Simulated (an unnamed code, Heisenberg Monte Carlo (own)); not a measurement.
# 1 ML Co on Os(0001), fcc site, 2 substrate layers: checking a spin model with pencil and paper

Task: from a short table of exchange couplings for 1 ML Co on Os(0001), fcc site, 2 substrate layers, derive the molecular field and what follows from it.

Method: PBEsol; plane-wave spin-polarised DFT, collinear, PAW, exchange couplings from one run's states; PAW set soft_1, in the unnamed code.

In doubt: couplings from runs with rigid moments are approximate, which bears on exchange couplings and what follows from them.

## (1) The starting structure

The cell holds 3 atoms: 2 Os and 1 Co. Cell: a = 2.734 Å, b = 2.734 Å, c = 18.247 Å, α = 90.0°, β = 90.0°, γ = 120.0°. pseudomorphic film on a typed substrate lattice, hard-sphere layer spacings, unrelaxed, 14 A of vacuum. Vacuum lies along c.

## (2) Given

Contents of input.yaml:

```yaml
crystal:
  lattice:
    - [2.7341, 0.0, 0.0]
    - [-1.36705, 2.3678, 0.0]
    - [0.0, 0.0, 18.247237]
  atoms:
    - { symbol: Os, position: [0.0, 0.0, 0.38362] }
    - { symbol: Os, position: [0.666667, 0.333333, 0.501986] }
    - { symbol: Co, position: [0.333333, 0.666667, 0.61638], spin: 1.7 }
magnetization:
  spin_polarized: true
kpoints:
  mp_grid: { grid: [18, 18, 1] }
  band_path:
    path:
      - [0.0, 0.0, 0.0]
      - [0.5000000045, -6.0e-09, 0.0]
      - [0.3333333363, 0.3333333244, 0.0]
      - [0.0, 0.0, 0.0]
    npoints: 11
hamiltonian:
  xc: pbesol
  pseudopotentials: { kind: paw, paw: { folder: soft_1 }, xc_functional: pbe }
scf:
  occupations: { method: fermi_dirac, width: 0.15 }
  lower_state_search: "off"
output:
  write_bands: true
  eigenstates:
    nscf_kmesh: { grid: [28, 28, 1] }
    top_band: c50
    exchange_couplings: { magnetic: [{ species: Co }] }
checkpoint:
  read: ground.run
```

Run with:

```sh
$ dft run input.yaml --threads 4 --pin off --max-ram 8192MiB --backend cpu --events-out ev --progress --plain --runs-dir out
```

Numbers of over 12 decimals in the logs are rounded to 6 here.

Log:

```text
[...]
k-point 0 ↑: bands = [... 21 lower, 2.4030, 2.4030, 3.2778, 3.2778, 3.5727, 4.6181, 4.6181, 5.0220, ... 3 higher]
  k-point 1 ↑: bands = [... 21 lower, 2.3879, 2.4585, 3.0713, 3.2748, 3.6427, 4.5464, 4.5856, 4.8794, ... 3 higher]
  k-point 2 ↑: bands = [... 21 lower, 2.3883, 2.6428, 2.7883, 3.2845, 3.4937, 4.2696, 4.5168, 5.1808, ... 3 higher]
  k-point 36 ↓: bands = [... 21 lower, 3.7672, 4.2217, 4.5422, 5.2740, 5.5708, 6.0498, 9.5925, 10.0946, ... 3 higher]
[key lines of the parts left out:]
SCF converged after 3 iterations
Magnetization: 1.4431 μB (25.2215 up, 23.7785 down)
Free energy (F): -27594.770269 eV
Fermi energy:    4.533620 eV
```

Wall time 7.6 min (4 threads of Arm Neoverse V1, shared host); peak memory 2.4 GiB; 30 min of CPU time.

This run about the ferromagnetic state, at constrained moments, gave the couplings below. The convention is E = −Σ J_ij e_i·e_j over ordered pairs of unit vectors, so every pair counts twice and J > 0 favours parallel moments. The Co atoms that carry the moments see the same couplings, so one of them stands for all; s is +1 for neighbours whose moment is parallel in this state and −1 for opposed ones.

```
distance (Å)  neighbours z   s  J (meV)
        2.73             6  +1       10
        4.74             6  +1     1.55
        5.47             6  +1   -0.789
```

Shells beyond 5.47 Å are left out: from this cut on the running sum stays, over the next shells, within 2.5 % of the sum out to 7.2 Å, so closeness to the program's value is partly built in; the exercise shows the formula.

## (3) The molecular field

Replace the neighbours of one spin by their thermal mean, ⟨e_j⟩ = s_j m ẑ. Since each pair enters the energy twice, the spin feels E = −h e_z with h = 2 J₀ m and J₀ = Σ z s J. A classical unit vector in this field has m = L(h/k_BT), and the Langevin function starts as L(x) ≈ x/3. A solution with m ≠ 0 first appears where 2 J₀/(3 k_BT) = 1.

| distance (Å) | z × s × J | term (meV) | running J₀ (meV) | 2 J₀/3k_B (K) |
| --- | --- | --- | --- | --- |
| 2.73 | 6 × (+1) × (10) | 60 | 60 | 464 |
| 4.74 | 6 × (+1) × (1.55) | 9.3 | 69.3 | 536 |
| 5.47 | 6 × (+1) × (-0.789) | -4.73 | 64.6 | 500 |

With k_B = 0.08617 meV/K: T = 2 × 64.57 / (3 × 0.08617) = 500 K. The program, summing all shells, gives 490 K.

## (4) Spin waves

A small precession e_i ∝ exp(iq·R_i) about the ferromagnet obeys ħω(q) = (2g/μ)[J(0) − J(q)], without damping, with g = 2, μ = 1.447 the moment in Bohr magnetons that a rotation carries, and J(q) = Σ J cos(q·R). At the point M, q = (0.500, 0.000, 0.000) in fractions of the reciprocal vectors:

| distance (Å) | z | Σ cos(q·R) | (z − Σ cos) × J (meV) |
| --- | --- | --- | --- |
| 2.73 | 6 | -2.00 | 80 |
| 4.74 | 6 | -2.00 | 12.4 |
| 5.47 | 6 | 6.00 | 0 |

The sum is 92.4 meV, so ħω = 4 × 92.4 / 1.447 = 255 meV. The program's branch has 248 meV there.

## (5) Energies of other orders

The energy of a collinear order is −Σ z s J a spin, with the signs s of that order. Summed by program over every pair out to 7.2 Å, against the free energies of self-consistent runs at a smearing of 0.15 eV (meV a magnetic atom, above «ferro +»; q in fractions of the reciprocal vectors of the smallest cell):

| typed order | from the couplings | self-consistent | largest moment (μB) |
| --- | --- | --- | --- |
| antiferro q=(0,1/2,0) +− | 93.1 | 77.0 | 1.42 |

## (6) Summary of results

```json
{"J₀ from the table": "64.6 meV", "mean-field temperature by hand": "500 K", "mean-field temperature of the program": "490 K", "magnon at M, by hand and by the program": "255 and 248 meV"}
```

What this shows: The table gives J₀ = 64.6 meV and a mean-field temperature of 500 K, 2.0 % from the program's value. Summed by distance, the neighbours at 2.73 Å support the order most, with 60 meV. The negative terms, 1 of 3, work against the order and lower J₀ by 4.73 meV together. The couplings miss the energies of the other orders by up to 21 %; leaving out the last 1 Å of pairs moves the sums by up to 0.614 meV.

What this leaves open: Isotropic couplings in fewer than three dimensions give no order above 0 K, so the mean-field number is a scale of the couplings and no transition. Couplings at another state differ pair by pair by 27 % of their summed size (both at rigid moments); this tests the other formula, not the couplings tabled. In sibling runs with other settings (the kind of rotation and the functional; 2 of 5 at rigid moments) the mean-field temperature, where this order stays the lowest by its couplings, runs from 431 to 819 K. This exercise is set only for crystals whose listed pairs give the program's mean-field value within 4 %, so that agreement is no test of the method. Temperatures are for classical spins of fixed length. The program's own search for lower states was off in the run that this rests on.

[Logs and program files are shortened in this print: banners, set-up blocks, solver, clock and traceback lines can be left out without a mark of their own.]

[Logs are printed without paths, hosts, clocks, repeated set-up lines and the standing remarks that a program may print on its own settings, such as how far it seeks lower states.]

[Hosts, paths, dates, database ids (printed as entryN), source tags and the programs' standing remarks are cut or masked in the printed files.]

[Where a cell is said to come from a database of computed structures, the database is the Materials Project.]
